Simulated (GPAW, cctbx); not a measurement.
# How far are the atoms of Sr3Al from free atoms?

Aim: compute the bonding part of the density of Sr3Al, find which reflections carry it, and see how it biases an ordinary refinement.

The start was made by putting kin elements into a known structure type; the compound need not exist, or be stable, in this form. All numbers below are calculated.

## 1. Relax the structure

The density hangs on the geometry, so cell and atoms are relaxed first, with the symmetry held. The cutoff is set higher than for the density because stress converges slowly with plane waves.

Settings: GPAW 26.7.0, PBE, 570 eV, 4×4×4 k-points, Fermi–Dirac width 0.1 eV, BFGS to 0.03 eV/Å.

```text
cell
1.0
     0.000000000    4.260500000    4.260500000
     4.260500000    0.000000000    4.260500000
     4.260500000    4.260500000    0.000000000
Sr Al
3 1
Direct
0.750000000 0.750000000 0.750000000
0.500000000 0.500000000 0.500000000
0.250000000 0.250000000 0.250000000
0.000000000 0.000000000 0.000000000
```

```console
$ OMP_NUM_THREADS=1 mpirun -n 4 gpaw python run.py > gpaw.log
```

```text
BFGS:    0       -8.518309        0.043046
BFGS:    1       -8.518448        0.041306
BFGS:    2       -8.519668        0.007402
cell  6.0482 6.0482 6.0482  60.00 60.00 60.00
volume 156.447 A^3, largest force 0.000 eV/A, largest stress 0.03 GPa
```

After 2 steps the volume has changed by +1.1 % and the energy by -0.001 eV; the largest stress left is 0.03 GPa. It took 14 s on 4 cores of Intel(R) Xeon(R) 6975P-C (Granite Rapids) (shared host), peak memory 1 GiB.

Relaxed structure: Fm-3m (no. 225), a = 8.5535 Å, b = 8.5535 Å, c = 8.5535 Å, α = 90.00°, β = 90.00°, γ = 90.00°.

```csv
atom,mult.,x,y,z
Sr1,8,1/4,1/4,3/4
Sr2,4,1/2,0,0
Al1,4,0,0,0
```

## 2. The all-electron density

X-rays see the whole electron density, so the PAW density is rebuilt with its core regions. Subtracting spherical free atoms from the same code cancels the cores and leaves the deformation density Δρ, the part due to bonding.

Settings: PBE, 450 eV, 5×5×5 k-points, Fermi–Dirac width 0.1 eV; primitive cell of 4 atoms.

```console
$ OMP_NUM_THREADS=1 mpirun -n 4 gpaw python run.py > gpaw.log
```

```text
|iter:   1|       0s |   -8.901327 | -0.06 |       |
|iter:   2|       0s |   -8.844723 | -1.66 | -1.18 |
|iter:   3|       0s |   -8.460675 | -1.59 | -1.23 |
...
|iter:  10|       2s |   -8.453262c| -6.80 | -4.76c|
|iter:  11|       2s |   -8.453263c| -7.14 | -5.42c|
|iter:  12|       3s |   -8.453263c| -7.46c| -6.00c|
```

```text
grid (60, 60, 60)  electrons 127.000  moved by bonding 0.740 e
deformation density beyond 0.5 A of the nuclei: max 0.047, min -0.053 e/A^3
atom        x       y       z   Voronoi charge  moment
Sr1    0.7500  0.7500  0.7500      0.118       0.00
Sr2    0.5000  0.5000  0.5000      0.109       0.00
Sr3    0.2500  0.2500  0.2500      0.118       0.00
Al4    0.0000  0.0000  0.0000     -0.345       0.00
mean inner potential of superposed free atoms 13.060 V
total magnetic moment 0.000 muB
```

Deformation density in a plane through the shortest contact of the Sr atom at the origin, in 0.01 e/Å³ (clipped at ±99); x from -1.6 to 5.3 Å, y from 2.4 down to -2.4 Å:

```text
 -1  -1   1   1   1   0   0   0   2   2   1   0  -1  -1   0  -1
 -1  -1   0   1   1   1   1   2   2   2   1   0  -1  -2  -1  -1
  0  -1  -1   0   0   1   1   2   2   1   0  -1  -1  -2  -1  -1
  0  -1  -1  -1   0   0   0   1   1   0   0   0  -1  -1  -1  -1
  0  -1   0   2   1   0  -1  -1   0   0   1   2   1   0  -1  -1
  0  -1   2  -5  -5   3  -1  -1  -1  -1   2  -4  -5   2  -1  -1
  0   0   0   .   .   4   0  -2  -2  -1   1   .   .   1  -1  -2
  0   0   2  -3  -4   3  -1  -1  -1  -1   2  -5  -4   2  -1  -1
  0  -1   0   4   2   0  -1  -1  -1  -1  -1   1   2   1   0   0
  0  -1  -1  -1  -1  -1  -1  -1  -1  -1  -1  -1   0   0   0   1
  0  -1  -2  -1  -1  -1  -1  -1  -1  -1  -2  -1  -1   0   1   2
  0  -1  -2  -1  -1  -1  -1  -1  -1  -1  -2  -1   0   1   2   2
  0  -1  -1  -1  -1  -1  -1  -1  -1   0  -1  -1   0   1   2   2
```

Atoms in or within 0.15 Å of the plane: Sr (0.0, 0.0), Sr (3.7, 0.0) Å. Dots mark points within about 0.45 Å of a nucleus; large values next to them are atomic features.

Al gains most (-0.34 e) and Sr loses most (+0.11 e), in averages over each element's sites, as electronegativity suggests. Along the shortest contact from the Sr atom at the map's origin, Sr–Sr at 3.70 Å, Δρ is -0.02 e/Å³ at the midpoint and highest, +0.04, 0.73 Å from Sr (points within 0.5 Å of a nucleus left out): little piles up between the atoms. At the midpoints of other shortest contacts it is +0.01 (Sr–Al, 3.70 Å) e/Å³. Point values carry grid noise of about 0.01 e/Å³. The run needed 12 iterations, 7.5 s.

## 3. From the density to structure factors

The Fourier components of Δρ, added to those of the free atoms, give the static X-ray structure factors; the Mott–Bethe relation turns them into the Fourier components V of the potential that fast electrons feel.

```text
static structure factors of the conventional cell: F in electrons, V (Mott-Bethe) in volts
   h  k  l      d  |F| table  |F| free   |F| DFT   change   |V| free  |V| DFT  change %
   1  1  1  4.9384    92.775    92.975    92.318   -0.658     1.255    1.372      9.4
   0  2  0  4.2768    91.372    91.520    91.176   -0.344     1.136    1.182      4.1
   0  2  2  3.0241   416.960   417.122   416.702   -0.420     6.087    6.115      0.5
   1  3  1  2.5790    84.033    83.939    84.709    0.770     0.782    0.745     -4.8
   2  2  2  2.4692    83.093    83.002    84.098    1.096     0.759    0.710     -6.4
   0  4  0  2.1384   377.355   377.162   377.409    0.247     4.382    4.374     -0.2
   1  3  3  1.9623    77.089    77.091    77.266    0.175     0.646    0.641     -0.8
   0  4  2  1.9126    76.323    76.341    76.488    0.148     0.634    0.630     -0.6
   2  4  2  1.7460   348.916   348.879   348.850   -0.029     3.553    3.553      0.0
   3  3  3  1.6461    71.608    71.708    71.455   -0.253     0.562    0.567      0.9
   1  5  1  1.6461    71.608    71.708    71.715    0.007     0.562    0.561     -0.0
   0  4  4  1.5121   327.062   327.108   326.931   -0.177     3.029    3.032      0.1
   1  5  3  1.4458    67.435    67.572    67.360   -0.211     0.496    0.500      0.7
   2  4  4  1.4256    66.989    67.126    66.988   -0.138     0.489    0.491      0.4
```

The largest X-ray change is +1.10 e on 222, 1.3 % of |F|. For electrons V goes as (Z − F)/g², so a change of F counts against Z − F, which is small at low angle and wherever the atoms' terms cancel: |V| of 111 moves by +9.4 % (1.25 to 1.37 V) against -0.7 % in |F|. The tabulated Hartree–Fock atoms differ from the free DFT atoms by up to 0.20 e, so the choice of reference atom matters too.

## 4. Which functional?

The same geometry is run with other functionals, to see whether the bonding signal is larger than the spread between approximations. Free atoms are LDA for LDA and PBE otherwise; meta-GGAs and hybrids keep PBE cores. Any other changed setting is in the row's label.

| run | ΔF 222 (e) | ΔF 131 (e) | ΔF 111 (e) | q(Al) (e) | moved (e) | time |
| --- | --- | --- | --- | --- | --- | --- |
| PBE | +1.096 | +0.770 | -0.658 | -0.345 | 0.740 | 7.5 s |
| LDA | +1.013 | +0.705 | -0.614 | -0.325 | 0.695 | 7.6 s |
| SCAN | +1.239 | +0.879 | -0.803 | -0.409 | 0.856 | 49 s |

At the base's settings ΔF(222) spans +1.013 to +1.239 e, a spread of 21 % of the PBE value; over the three listed reflections the spread is at most 29 %, so the sign holds and the size hangs on the functional. Times are from shared hosts.

## 5. What a spherical-atom refinement makes of it

Routine crystallography fits spherical atoms. To see the bias, intensities are simulated from tabulated atoms plus the DFT change ΔF, so that bonding alone can misfit (10176 reflections of the full sphere, merged to the counts below, to 0.4 Å, 1 % proportional noise plus counting noise, assumed isotropic U as listed, Δρ smeared by the mean U) and refined with cctbx over different ranges.

| range | data | R1 | GooF | U Sr1 (true 0.0039) | U Sr2 (true 0.0039) | U Al1 (true 0.0056) | largest shift (Å) | Δρ max, min (e/Å³) |
| --- | --- | --- | --- | --- | --- | --- | --- | --- |
| all data | 307 | 0.0027 | 1.03 | 0.0039 | 0.0039 | 0.0056 | 0.0000 | 0.13, -0.12 |
| low resolution, d > 0.84 | 46 | 0.0025 | 1.29 | 0.0039 | 0.0038 | 0.0054 | 0.0000 | 0.06, -0.04 |
| high order, d < 0.75 | 248 | 0.0029 | 0.98 | 0.0039 | 0.0039 | 0.0056 | 0.0000 | 0.10, -0.11 |
| occupancies free, d > 0.7 | 74 | 0.0023 | 1.14 | 0.0039 | 0.0039 | 0.0056 | 0.0000 | 0.09, -0.06 |

With all data GooF is 1.03, so at this noise the bonding hardly shows; the top residual peak, near noise level, lies 1.83 Å from Sr and 2.44 Å from Al. No U is off by more than 3 s.u. at low resolution. Symmetry fixes every coordinate, so the shifts are zero by construction. With Sr1 held at 1 and the scale free, the other occupancies refine to Sr2 1.000(0.001) and Al1 1.002(0.003), within three s.u. of full.

## 6. Answer

Bonding moves 0.74 e in the primitive cell of Sr3Al and changes the structure factors of the conventional cell in the table above by at most 1.10 e (222, 1.3 %). The shortest bond, Sr–Sr, has Δρ = -0.02 e/Å³ at its midpoint. At the base's settings ΔF(222) spans +1.013 to +1.239 e, a spread of 21 % of the PBE value; over the three listed reflections the spread is at most 29 %, so the sign holds and the size hangs on the functional. With all data GooF is 1.03, so at this noise the bonding hardly shows. Limits: static density, frozen cores, no spin–orbit coupling.

[Outputs are excerpts: Python notices, other lines and further rows are left out; steps that failed or that the build refused (PBEsol, TPSS) are not shown.]

[Logs are printed without paths, hosts, clocks, repeated set-up lines and the standing remarks that a program may print on its own settings, such as how far it seeks lower states.]
